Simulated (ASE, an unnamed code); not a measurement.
**What do other settings change for Σ7 (111) twist boundary in a Al-Pt solid solution (84 atoms)?**

The cell holds 84 atoms: 73 Al and 11 Pt. Cell: a = 7.545 Å, b = 7.545 Å, c = 28.340 Å, α = 90.0°, β = 90.0°, γ = 120.0°. It derives from Al and Pt. Fcc Al lattice (a = 4.0328 Å, the value set for the mixture); two grains turned against each other by 38.21 deg about [111]; 1 x 1 coincidence cells, 2 lattice periods a grain, two boundaries a cell, upper grain shifted by [0.672, 0.278] of the boundary cell and opened by 0.2 Å, one atom of each pair nearer than 1.854 Å removed; 11 of 84 Al sites given to Pt at random (lattice constant by Vegard's rule between Al and Pt); not relaxed, displaced by a Gaussian of 0.02 Å. Regions: lower grain, 42 atoms (35 Al and 7 Pt); upper grain, 42 atoms (38 Al and 4 Pt).

Geometry: as built.

Reference run: Kohn-Sham DFT, PBE, PAW (set soft_2), plane waves (unnamed code), cutoff 420 eV, k-mesh 3×3×1, cold smearing of 0.15 eV.

```
r.m.s. force component                           : 0.3379 eV/Å
pressure                                         : -3.745 GPa
spacing of highest filled and lowest empty level : 0.0054 eV
SCF cycles                                       : 8
time                                             : 4.8 min on 4 threads of Arm Neoverse N1, shared host
```

In doubt: the hybrid run may have settled on a false gap or state (in some of the runs), so the values of those runs are not to be relied on; a hybrid run on one k-point (in some of the runs), which bears on gaps, levels and energies.

**Question.** The same geometry is run again with each of these changes. How far do the results move, and how long does each run take?
- functional PBE0 (Γ alone)
- Γ point alone
- support functions low
- cutoff 250 eV

Each row is set against the plane-wave reference (Kohn-Sham DFT, PBE, PAW (set soft_2), plane waves; r.m.s. force component 0.338 eV/Å). Energies are set beside the reference only for runs with its functional, potentials and electron count. The program adds a Pulay correction for the finite basis to its stress, so pressure follows the cutoff otherwise than in a code without one. Times are for 4 threads of Arm Neoverse N1, shared host. The reference's time includes the DOS and grids, which some other runs skip.

```tsv
run	Δ force, r.m.s. (meV/Å)	share of r.m.s. force (%)	Δ energy (meV/atom)	Δ pressure (GPa)	cycles	time	host memory (GiB)
reference	-	-	-	-	8	4.8 min	5.7
functional PBE0 (Γ alone)	227	67.1	-	-1.66	56	14 min	3.6
Γ point alone	178	52.6	174	0.576	10	29 s	1.6
support functions low	0.436	0.129	-0.803	0.0043	14	6.8 min	2.8
cutoff 250 eV	32.0	9.48	284	2.11	9	2.1 min	3.8
```

Among numerical settings the force difference runs from 0.44 meV/Å (support functions low) to 178 meV/Å (Γ point alone). At 84 atoms the run with support functions low takes roughly 1.4 times the time of plane waves (whose run also made extra analyses, so the like-for-like ratio is larger), in 14 SCF cycles against 8. Differences between support functions and plane waves include what basis error the plane-wave run still has. The electron count is odd and the run has no spin polarisation.

[Logs are printed without paths, hosts, clocks, repeated set-up lines and the standing remarks that a program may print on its own settings, such as how far it seeks lower states.]

[Hosts, paths, dates, database ids (printed as entryN), source tags and the programs' standing remarks are cut or masked in the printed files.]
